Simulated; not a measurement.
# 1T-ZrSSe bilayer (like faces together) in a perpendicular field, part 2 of 3

Wanted: the out-of-plane response of the 1T-ZrSSe bilayer (like faces together). A positive field points along +c.

Plane-wave DFT, PBE-D3(BJ), built-in PAW (the session's first sound run).

So far. Step 2 (Relaxing the slab): The lattice constant a goes from 3.740 to 3.696 Å.

### Step 3. Single point, field 0

A sawtooth potential applies the field, turning back in the middle of the vacuum. With the dipole correction the typed value is the field outside the slab. The induced dipole is small, so the SCF threshold is tight.

The cell differs from the one that the last finished run ended in (c 50.205 → 26.997 Å).

input.yaml

```yaml
crystal:
  lattice:
    - [3.6964157321, 0.0, 0.0]
    - [-1.848207866, 3.2011899269, 0.0]
    - [0.0, 0.0, 26.9968116785]
  atoms:
    - { symbol: Se, position: [0.6666666667, 0.3333333333, 0.3333727] }
    - { symbol: Zr, position: [0.0, 0.0, 0.3944639521] }
    - { symbol: S, position: [0.3333333333, 0.6666666667, 0.4462749796] }
    - { symbol: Se, position: [0.0, 0.0, 0.6666273] }
    - { symbol: Zr, position: [0.3333333333, 0.6666666667, 0.6055384443] }
    - { symbol: S, position: [0.6666666667, 0.3333333333, 0.5537789822] }
kpoints:
  mp_grid: { grid: [12, 12, 1] }
  band_path:
    path: [[0, 0, 0], [0.5, 0, 0], [0.33333333, 0.33333333, 0], [0, 0, 0]]
    npoints: 16
hamiltonian:
  xc: pbe
  dispersion: d3bj
scf:
  occupations: { method: fermi_dirac, width: 0.02585 }
  convergence: { dr2_threshold: 1.0e-10 }
efield:
  axis: 3
  dipole_correction: true
  ramp_position: 0.97
  ramp_width: 0.06
  amplitude: 0
output:
  dos: { projected: true, e_range: [-6, 5] }
  bader: true
  write_potential: true
  write_density: true
  volumetric_format: npy
  elf: true
```

The run is started by

```sh
$ dft run input.yaml --threads 4 --pin off --max-ram 6144MiB --backend cpu --events-out ev --progress --plain --runs-dir out
```

Numbers of over 12 decimals in the logs are rounded to 6 here.

Log:

```text
[...]
Crystal: 6 atoms, lattice volume = 319.451 Å³
Basis set: ecut = 420 eV, 6283 PW (Γ)
Bands: 41, of which v1, the nominal top of the filled ones, is band 34 counted from 1 (33 counted from 0)
Symmetry: 6 space group operations
[...]
k-points: 19 of 144 (time reversal used)
[...]
SCF iter   1: F=—  HF=-21120.540550 eV  |F-HF|=—  |Δ(HF+E_count)|=         —  Δρ=1.54e-3  dr2=8.26e-2  ethr=1.77e-3  p=0.003 e·Å  D=1.55e-3 V/Å  ΔV_dip=-0.04 eV  dr2_dipole=6.59e-5  V_vac-E_F(+/−)=5.35/5.39 eV  ⟨swp⟩=7.4  Hψ=3131  notcnv=0  defer=1
efield: sawtooth ramp at fractional position 0.9700 (set: `efield.ramp_position`, or a place that a band, a saddle search or an elastic batch's reference lends), width 0.0600; the density the first Hamiltonian is built on has a dipole p = 0.003 e·Å; the dipole correction subtracts the counter field D = 1.55e-3 V/Å, which shifts the + side's vacuum level by -0.04 eV against the − side's; the planar-averaged density in the ramp window peaks in size at 8.7e-6 e/Å³
[...]
SCF iter   2: F=—  HF=-21120.534567 eV  |F-HF|=—  |Δ(HF+E_count)|=   5.98e-3  Δρ=1.34e-3  dr2=3.13e-2  ethr=1.21e-4  p=0.001 e·Å  D=4.19e-4 V/Å  ΔV_dip=-0.01 eV  dr2_dipole=3.49e-6  V_vac-E_F(+/−)=5.53/5.55 eV  ⟨swp⟩=3.1  Hψ=1331  notcnv=0  defer=19
[...]
SCF iter  12: F=-21120.532137 eV  HF=-21120.532137 eV  |F-HF|=1.46e-11  |Δ(HF+E_count)|=    0.00e0  Δρ=4.01e-8  dr2=1.35e-11  ethr=1.00e-12  p=0.001 e·Å  D=5.54e-4 V/Å  ΔV_dip=-0.01 eV  dr2_dipole=1.99e-13  V_vac-E_F(+/−)=5.49/5.51 eV  ⟨swp⟩=2.3  Hψ=1475  notcnv=0
SCF 1 converged in 12 iterations: F = -21120.532137 eV  dr2 = 1.35e-11
[...]
NSCF: frozen V_eff on 49 k-points
efield: sawtooth ramp at fractional position 0.9700 (kept from the solve that this one continues, or follows in the run), width 0.0600; the density the first Hamiltonian is built on has a dipole p = 0.001 e·Å; the dipole correction subtracts the counter field D = 5.54e-4 V/Å, which shifts the + side's vacuum level by -0.01 eV against the − side's; the planar-averaged density in the ramp window peaks in size at 1.0e-5 e/Å³
[...]
SCF converged after 12 iterations
Free energy (F): -21120.532137 eV
[...]
Internal energy: -21120.532136 eV  (E = F + TS)
E sigma→0 (E₀):  -21120.532137 eV
Entropy (-TS):   -0.000001 eV (-0.000 meV/atom)
Fermi energy:    0.790294 eV
Dipole field:    D = 0.000553 V/Å  (p = 0.000977 e·Å, saw-weighted, corrected)
Work function:   Φ+ = 5.4933 eV   Φ− = 5.5083 eV
Levels:          The Fermi level and band energies are counted from a zero that moves with the ramp; work functions are not
[...]
--- Band table (eV; the first three rows and the last of 19) ---
  k-point 0: bands = [... 30 lower, 0.4487, 0.4487, 0.5194, 0.5194, 1.7195, 1.7195, 1.7398, 1.7398, ... 3 higher]
  k-point 1: bands = [... 30 lower, -0.0347, 0.0212, 0.2057, 0.2829, 1.7836, 1.8249, 1.9892, 2.0248, ... 3 higher]
  k-point 2: bands = [... 30 lower, -0.4623, -0.1810, -0.1064, -0.0726, 1.6787, 1.7278, 2.4714, 2.5083, ... 3 higher]
  k-point 18: bands = [... 30 lower, -1.5793, -1.5572, -1.5033, -1.3281, 2.4974, 2.5067, 2.9682, 2.9703, ... 3 higher]
--- Bader charges: 6 sites ---
  site symbol  charge [e]  shift [e]
     0     Se     -0.9254     0.0004
     1     Zr      1.9811     0.0010
     2      S     -1.0583     0.0006
     3     Se     -0.9255     0.0004
     4     Zr      1.9844     0.0010
     5      S     -1.0564     0.0006
  estimated error of the sums over rays = 8.5e-4 e
```

Run time: 20 s. Hardware: 4 threads of Intel Xeon 6975P-C (Granite Rapids), shared host; peak memory 1 GiB.

In the SCF lines HF is the Harris–Foulkes energy and dr2 the Hartree energy of the density residual, in eV; the loop may stop once dr2 is under the threshold and the program's other checks hold. Hψ counts applications of the Hamiltonian.

This step gave:

```
dipole along the normal            : 9.77e-4 e·Å
gap along the path                 : 0.5627 eV
smallest direct gap along the path : 1.200 eV
ionisation energy, upper face      : 5.764 eV
electron affinity, upper face      : 5.201 eV
gap, the smaller of path and mesh  : 0.5627 eV
```

Running mean over a fixed 2.7 Å (it still follows the layers) of the planar mean; the ramp of the sawtooth is left out. The electron's electrostatic potential energy less the Fermi level by z:

```tsv
z (Å)	electron's electrostatic potential energy less the Fermi level (eV)
3.5	5.51
4.0	5.51
4.5	5.51
5.0	5.51
5.5	5.50
6.0	5.47
6.5	5.35
7.0	4.76
7.5	3.46
8.0	1.88
8.5	0.0519
9.0	-2.37
9.5	-5.50
10.0	-7.33
10.5	-8.14
11.0	-8.42
11.5	-7.51
12.0	-4.59
12.5	-1.50
13.0	0.348
13.5	0.913
14.0	0.340
14.5	-1.52
15.0	-4.61
15.5	-7.53
16.0	-8.43
16.5	-8.15
17.0	-7.34
17.5	-5.49
18.0	-2.37
18.5	0.0487
19.0	1.87
19.5	3.45
20.0	4.75
20.5	5.33
21.0	5.46
21.5	5.49
22.0	5.49
22.5	5.49
23.0	5.49
23.5	5.49
```

The density of states has structure finer than the step of the table below, so its rows give means over 0.25 eV, whole bins alone (the curve runs from -6 to 2.27 eV). Peaks (eV: height): -3.790: 20.6, -3.410: 13.8, -3.160: 19.2, -2.750: 12.8, -2.580: 15.1, -1.860: 11.0, 2.190: 13.5.

The density of states by energy, zero at the Fermi level of the run, which the smearing sets inside the gap; means over each step:

```tsv
energy (eV)	density of states (states/eV a cell)
-5.25	0
-5.00	0.685
-4.75	3.24
-4.50	5.76
-4.25	3.82
-4.00	4.23
-3.75	8.79
-3.50	6.13
-3.25	9.64
-3.00	8.29
-2.75	7.61
-2.50	5.95
-2.25	2.95
-2.00	4.42
-1.75	7.96
-1.50	6.50
-1.25	5.48
-1.00	3.27
-0.75	1.38
-0.50	0.590
-0.25	0.0538
0.00	0
0.25	0.209
0.50	2.41
0.75	3.20
1.00	5.60
1.25	3.79
1.50	2.45
1.75	2.79
2.00	4.46
```

Projected DOS per atom over height of the atomic layer and energy from the Fermi level. Layers: Se Zr S S Zr Se from below.

Ten even steps from '0' (0.00 states/eV) to '9' (2.50 states/eV), each cell a mean:
```
171171
040040
050040
070070
030040
000000
000000
000000
301102
613316
814418
412214
412213
446534
469964
424323
435534
125521
123321
000000
000000
000000
```
Columns: height of the atomic layer (Å) from 9 to 18.0 (not evenly spaced); rows upwards: energy from the Fermi level (eV) from -5.96 to 2.23.

The electronic bands at the labelled points (eV, zero at the Fermi level of the run, which the smearing sets inside the gap):

```tsv
point	band 31	band 32	band 33	band 34	band 35	band 36	band 37	band 38
Γ	-0.34	-0.34	-0.27	-0.27	0.93	0.93	0.95	0.95
halfway	-1.25	-1.23	-1.18	-1.06	0.67	0.72	2.08	2.13
M	-1.88	-1.72	-1.37	-1.28	0.29	0.34	2.59	2.61
halfway	-2.34	-2.25	-1.86	-1.85	1.05	1.07	2.48	2.50
K	-2.37	-2.35	-2.29	-2.12	1.71	1.72	2.18	2.18
halfway	-1.89	-1.87	-1.19	-1.14	1.18	1.28	1.59	1.76
Γ	-0.34	-0.34	-0.27	-0.27	0.93	0.93	0.95	0.95
```

Electrostatic potential energy in the ca plane at fractional y = 0.000, with atoms of Zr and Se within 0.2 Å of it. With pseudopotentials it is smooth inside the atoms' cores, unlike the true potential.

Ten even steps from '0' (-35 eV) to '9' (6 eV), each cell a mean:
```
87300004799999999999985466459999999999999999
98520036899999999998887444479999999999999999
88765568899999999888788766899999999999999999
88888888889999998877678889999999999999999999
78888888889999988776667899999999999999999999
88888888889999988876667899999999999999999999
88876778899999998887778888899999999999999999
98642257899999999988888644689999999999999999
87400015899999999999986455469999999999999999
87200004799999999999985477558999999999999999
```
Columns run along c (16.0 Å, from fractional 0.34 to 0.93 of the cell; values clipped at the 3rd and 97th percentile), rows up along a (3.7 Å). Atoms in or near the plane, at fractional coordinates: Zr at (0.39, 0.00), Se at (0.67, 0.00).

ELF in the ca plane at fractional y = 0.000, with atoms of Zr and Se within 0.2 Å of it. It is the smooth field of the valence electrons, not physical close to the nuclei.

Ten even steps from '0' (0.00) to '9' (0.82), each cell a mean:
```
00000000000000000001117858820000000000125887
00000000000000000123324898512210001222113689
00000000000000012467752233246641014665211368
00000000000000124788885212589862027997311125
00000000000000136889887424799972038998421111
00000000000000135788886323699972037998421113
00000000000000013578873111368751015786311247
00000000000000001245532576324420002444212589
00000000000000000012116989711100000011114788
00000000000000000000018726920000000000025886
```
Columns run along c (16.0 Å, from fractional 0.07 to 0.66 of the cell), rows up along a (3.7 Å). Atoms in or near the plane, at fractional coordinates: Zr at (0.39, 0.00).

Valence density in the ca plane at fractional y = 0.000, with atoms of Zr and Se within 0.2 Å of it. It is the smooth field of the valence electrons, not physical close to the nuclei.

Values in units of 1e0 e/Å³, 6 rows by 16 columns, each cell a mean:
```
0.0 0.0 0.0 0.0 0.0 0.0 0.0 0.2 2.4 2.1 0.1 0.0 0.0 0.1 0.1 1.5
0.0 0.0 0.0 0.0 0.0 0.0 0.1 0.2 0.5 0.4 0.2 0.0 0.1 0.2 0.2 0.4
0.0 0.0 0.0 0.0 0.0 0.0 0.2 0.4 0.2 0.2 0.3 0.1 0.2 0.4 0.3 0.2
0.0 0.0 0.0 0.0 0.0 0.0 0.1 0.3 0.2 0.2 0.3 0.1 0.2 0.4 0.3 0.2
0.0 0.0 0.0 0.0 0.0 0.0 0.1 0.2 1.0 0.8 0.1 0.0 0.1 0.1 0.1 0.5
0.0 0.0 0.0 0.0 0.0 0.0 0.0 0.1 2.8 2.5 0.1 0.0 0.0 0.0 0.1 2.4
```
Columns run along c (16.0 Å, from fractional 0.07 to 0.66 of the cell), rows up along a (3.7 Å). Atoms in or near the plane, at fractional coordinates: Zr at (0.39, 0.00).

The gap is 0.56 eV, with the valence edge 5.76 eV and the conduction edge 5.20 eV under the upper vacuum level.

### Step 4. Single point, field 0.1 V/Å

Changes to input.yaml since step 3:

```diff
@@ -28,6 +28,4 @@
   ramp_width: 0.06
-  amplitude: 0
+  amplitude: 0.1
 output:
-  dos: { projected: true, e_range: [-6, 5] }
-  bader: true
   write_potential: true
@@ -35,2 +33 @@
   volumetric_format: npy
-  elf: true
```

Log:

```text
[...]
Crystal: 6 atoms, lattice volume = 319.451 Å³
Basis set: ecut = 420 eV, 6283 PW (Γ)
Bands: 41, of which v1, the nominal top of the filled ones, is band 34 counted from 1 (33 counted from 0)
Symmetry: 6 space group operations
[...]
k-points: 19 of 144 (time reversal used)
[...]
k-point 0: bands = [... 30 lower, 0.4227, 0.4227, 0.5447, 0.5447, 1.6841, 1.6841, 1.7745, 1.7745, ... 3 higher]
  k-point 1: bands = [... 30 lower, -0.0590, 0.0466, 0.1816, 0.3063, 1.7550, 1.8528, 1.9588, 2.0546, ... 3 higher]
  k-point 2: bands = [... 30 lower, -0.4683, -0.2053, -0.0827, -0.0670, 1.6530, 1.7526, 2.4412, 2.5378, ... 3 higher]
  k-point 18: bands = [... 30 lower, -1.6183, -1.5670, -1.5065, -1.3001, 2.4566, 2.5447, 2.9200, 3.0215, ... 3 higher]
[key lines of the parts left out:]
SCF converged after 14 iterations
Free energy (F): -21120.535517 eV
Fermi energy:    0.791166 eV
Dipole field:    D = 0.037740 V/Å  (p = 0.066627 e·Å, saw-weighted, corrected)
```

Run time: 7.8 s. Hardware: 4 threads; peak memory 0.92 GiB; 30 s of CPU time.

The dipole is 0.0666 e·Å, and the gap 0.512 eV.

### Step 5. Atoms held, field -0.1 V/Å

Changes to input.yaml since step 4:

```diff
@@ -28,3 +28,3 @@
   ramp_width: 0.06
-  amplitude: 0.1
+  amplitude: -0.1
 output:
```

Log:

```text
[...]
Crystal: 6 atoms, lattice volume = 319.451 Å³
Basis set: ecut = 420 eV, 6283 PW (Γ)
Bands: 41, of which v1, the nominal top of the filled ones, is band 34 counted from 1 (33 counted from 0)
Symmetry: 6 space group operations
[...]
k-points: 19 of 144 (time reversal used)
[...]
k-point 0: bands = [... 30 lower, 0.4148, 0.4148, 0.5525, 0.5525, 1.6705, 1.6705, 1.7881, 1.7881, ... 3 higher]
  k-point 1: bands = [... 30 lower, -0.0601, 0.0514, 0.1730, 0.3149, 1.7424, 1.8656, 1.9458, 2.0676, ... 3 higher]
  k-point 2: bands = [... 30 lower, -0.4725, -0.2151, -0.0731, -0.0631, 1.6401, 1.7659, 2.4281, 2.5510, ... 3 higher]
  k-point 18: bands = [... 30 lower, -1.6411, -1.4948, -1.4519, -1.3508, 2.4487, 2.5559, 2.9146, 3.0141, ... 3 higher]
[key lines of the parts left out:]
SCF converged after 16 iterations
Free energy (F): -21120.535321 eV
Fermi energy:    0.789039 eV
Dipole field:    D = -0.036629 V/Å  (p = -0.064665 e·Å, saw-weighted, corrected)
```

It took 8.4 s on 4 threads; peak memory 0.93 GiB; 32 s of CPU time.

The dipole is -0.0647 e·Å, and the gap 0.491 eV.

### Step 6. Atoms held, field 0.5 V/Å

Changes to input.yaml since step 5:

```diff
@@ -28,3 +28,3 @@
   ramp_width: 0.06
-  amplitude: -0.1
+  amplitude: 0.5
 output:
```

Log:

```text
[...]
Crystal: 6 atoms, lattice volume = 319.451 Å³
Basis set: ecut = 420 eV, 6283 PW (Γ)
Bands: 41, of which v1, the nominal top of the filled ones, is band 34 counted from 1 (33 counted from 0)
Symmetry: 6 space group operations
[...]
k-points: 19 of 144 (time reversal used)
[...]
k-point 0: bands = [... 30 lower, 0.2236, 0.2236, 0.7261, 0.7261, 1.4907, 1.4907, 1.9535, 1.9535, ... 3 higher]
  k-point 1: bands = [... 30 lower, -0.1334, -0.0153, 0.2196, 0.4861, 1.5632, 1.7656, 2.0289, 2.2330, ... 3 higher]
  k-point 2: bands = [... 30 lower, -0.5908, -0.4038, 0.0443, 0.0990, 1.4640, 1.9251, 2.2470, 2.6633, ... 3 higher]
  k-point 18: bands = [... 30 lower, -1.7661, -1.6102, -1.2841, -1.1696, 2.2672, 2.6952, 2.7196, 3.0220, ... 3 higher]
[key lines of the parts left out:]
SCF converged after 15 iterations
Free energy (F): -21120.614908 eV
Fermi energy:    0.789683 eV
Dipole field:    D = 0.188050 V/Å  (p = 0.331983 e·Å, saw-weighted, corrected)
```

The job ended after 9.2 s (4 threads; peak memory 0.94 GiB).

The dipole is 0.332 e·Å, and the gap 0.146 eV.

### Step 7. Atoms held, field -0.3 V/Å

Changes to input.yaml since step 6:

```diff
@@ -28,4 +28,6 @@
   ramp_width: 0.06
-  amplitude: 0.5
+  amplitude: -0.3
 output:
+  dos: { projected: true, e_range: [-6, 5] }
+  bader: true
   write_potential: true
@@ -33 +35,2 @@
   volumetric_format: npy
+  elf: true
```

Log:

```text
[...]
Crystal: 6 atoms, lattice volume = 319.451 Å³
Basis set: ecut = 420 eV, 6283 PW (Γ)
Bands: 41, of which v1, the nominal top of the filled ones, is band 34 counted from 1 (33 counted from 0)
Symmetry: 6 space group operations
[...]
k-points: 19 of 144 (time reversal used)
[...]
k-point 18: bands = [... 30 lower, -1.7695, -1.3775, -1.3723, -1.3478, 2.3495, 2.6474, 2.8104, 3.0160, ... 3 higher]
--- Bader charges: 6 sites ---
  site symbol  charge [e]  shift [e]
     0     Se     -0.9093     0.0004
     1     Zr      1.9803     0.0010
     2      S     -1.0672     0.0006
     3     Se     -0.9413     0.0004
     4     Zr      1.9852     0.0010
     5      S     -1.0477     0.0006
  estimated error of the sums over rays = 8.8e-4 e
[key lines of the parts left out:]
SCF converged after 14 iterations
Free energy (F): -21120.561394 eV
Fermi energy:    0.789526 eV
Dipole field:    D = -0.111118 V/Å  (p = -0.196169 e·Å, saw-weighted, corrected)
```

The job ended after 21 s (4 threads; peak memory 1 GiB; 80 s of CPU time).

The dipole is -0.196 e·Å, and the gap 0.294 eV.

### Step 8. Response, atoms held

This step: plane-wave DFT, PBE-D3(BJ), built-in PAW; response to a field along the normal, atoms held.

The dipoles give the slope, and the difference of two potentials shows where the field is screened.

Numbers from this step:

| Property | Result |
| --- | --- |
| equivalent conductor thickness p/(ε₀AE) | 10.04 Å |
| distance between the outer atoms | 8.997 Å |

Dipole of the cell against applied field:

```tsv
applied field (V/Å)	dipole of the cell (e·Å)
-0.300	-0.196
-0.100	-0.0647
0.000	9.8e-4
0.100	0.0666
0.500	0.332
```

Local field over the applied field, running mean. From the potentials at -0.1 and 0.1 V/Å; running mean over 2.5 Å. Local field over applied field against z:

```tsv
z (Å)	local field over applied field
4.5	0.999
5.0	0.996
5.5	0.989
6.0	0.969
6.5	0.917
7.0	0.810
7.5	0.650
8.0	0.472
8.5	0.297
9.0	0.153
9.5	0.0767
10.0	0.0517
10.5	0.0468
11.0	0.0579
11.5	0.0899
12.0	0.155
12.5	0.243
13.0	0.313
13.5	0.336
14.0	0.315
14.5	0.244
15.0	0.156
15.5	0.0918
16.0	0.0591
16.5	0.0473
17.0	0.0528
17.5	0.0777
18.0	0.154
18.5	0.298
19.0	0.473
19.5	0.651
20.0	0.811
20.5	0.917
21.0	0.969
21.5	0.989
22.0	0.996
22.5	0.999
```

Electrons, planar mean, per unit field. Induced electron density against z:

```tsv
z (Å)	induced electron density (e/Å³ per V/Å)
4.5	4.4e-6
5.0	1.5e-5
5.5	4.7e-5
6.0	1.4e-4
6.5	4.1e-4
7.0	0.00108
7.5	0.00245
8.0	0.00368
8.5	0.00208
9.0	6.1e-4
9.5	5.7e-4
10.0	-7.1e-4
10.5	-2.3e-4
11.0	3.4e-4
11.5	-7.7e-5
12.0	-4.4e-4
12.5	-0.00213
13.0	-0.00238
13.5	2.3e-5
14.0	0.00235
14.5	0.00203
15.0	5.6e-4
15.5	8.1e-5
16.0	-4.3e-4
16.5	2.5e-4
17.0	7.5e-4
17.5	-5.6e-4
18.0	-6.2e-4
18.5	-0.00210
19.0	-0.00368
19.5	-0.00244
20.0	-0.00107
20.5	-4.1e-4
21.0	-1.4e-4
21.5	-4.6e-5
22.0	-1.5e-5
22.5	-4.4e-6
```

The smaller of the gaps on the path and on the k-mesh, counted as 0 under 0.03 eV. Table of gap by applied field:

```tsv
applied field (V/Å)	gap (eV)
-0.300	0.294
-0.100	0.491
0.000	0.563
0.100	0.512
0.500	0.146
```

By hand: between -0.1 and 0.1 V/Å the dipole changes by 0.1313 e·Å, a slope of 0.6565 e·Å²/V. A perfect conductor of thickness t has p = ε₀AEt, so t = 180.95 × 0.6565 / 11.833 = 10.04 Å (e/ε₀ = 180.95 V·Å, A in Å²).

The induced dipole is that of a conductor 10.04 Å thick.

(Part 2 of 3 ends here.)

[Logs are printed without paths, hosts, clocks, repeated set-up lines and the standing remarks that a program may print on its own settings, such as how far it seeks lower states.]

[Hosts, paths, dates, database ids (printed as entryN), source tags and the programs' standing remarks are cut or masked in the printed files.]

[Maps of the electrostatic potential energy from the program leave out the sawtooth potential of an applied field or a dipole correction, so their vacuum need not be flat; planar profiles and work functions include it.]

[The density of states shown here was stored with 400 of the rows of the run's finer table, so its peaks can read low, often by over a quarter, or be missed, and its means over a window can be off by a tenth or more.]
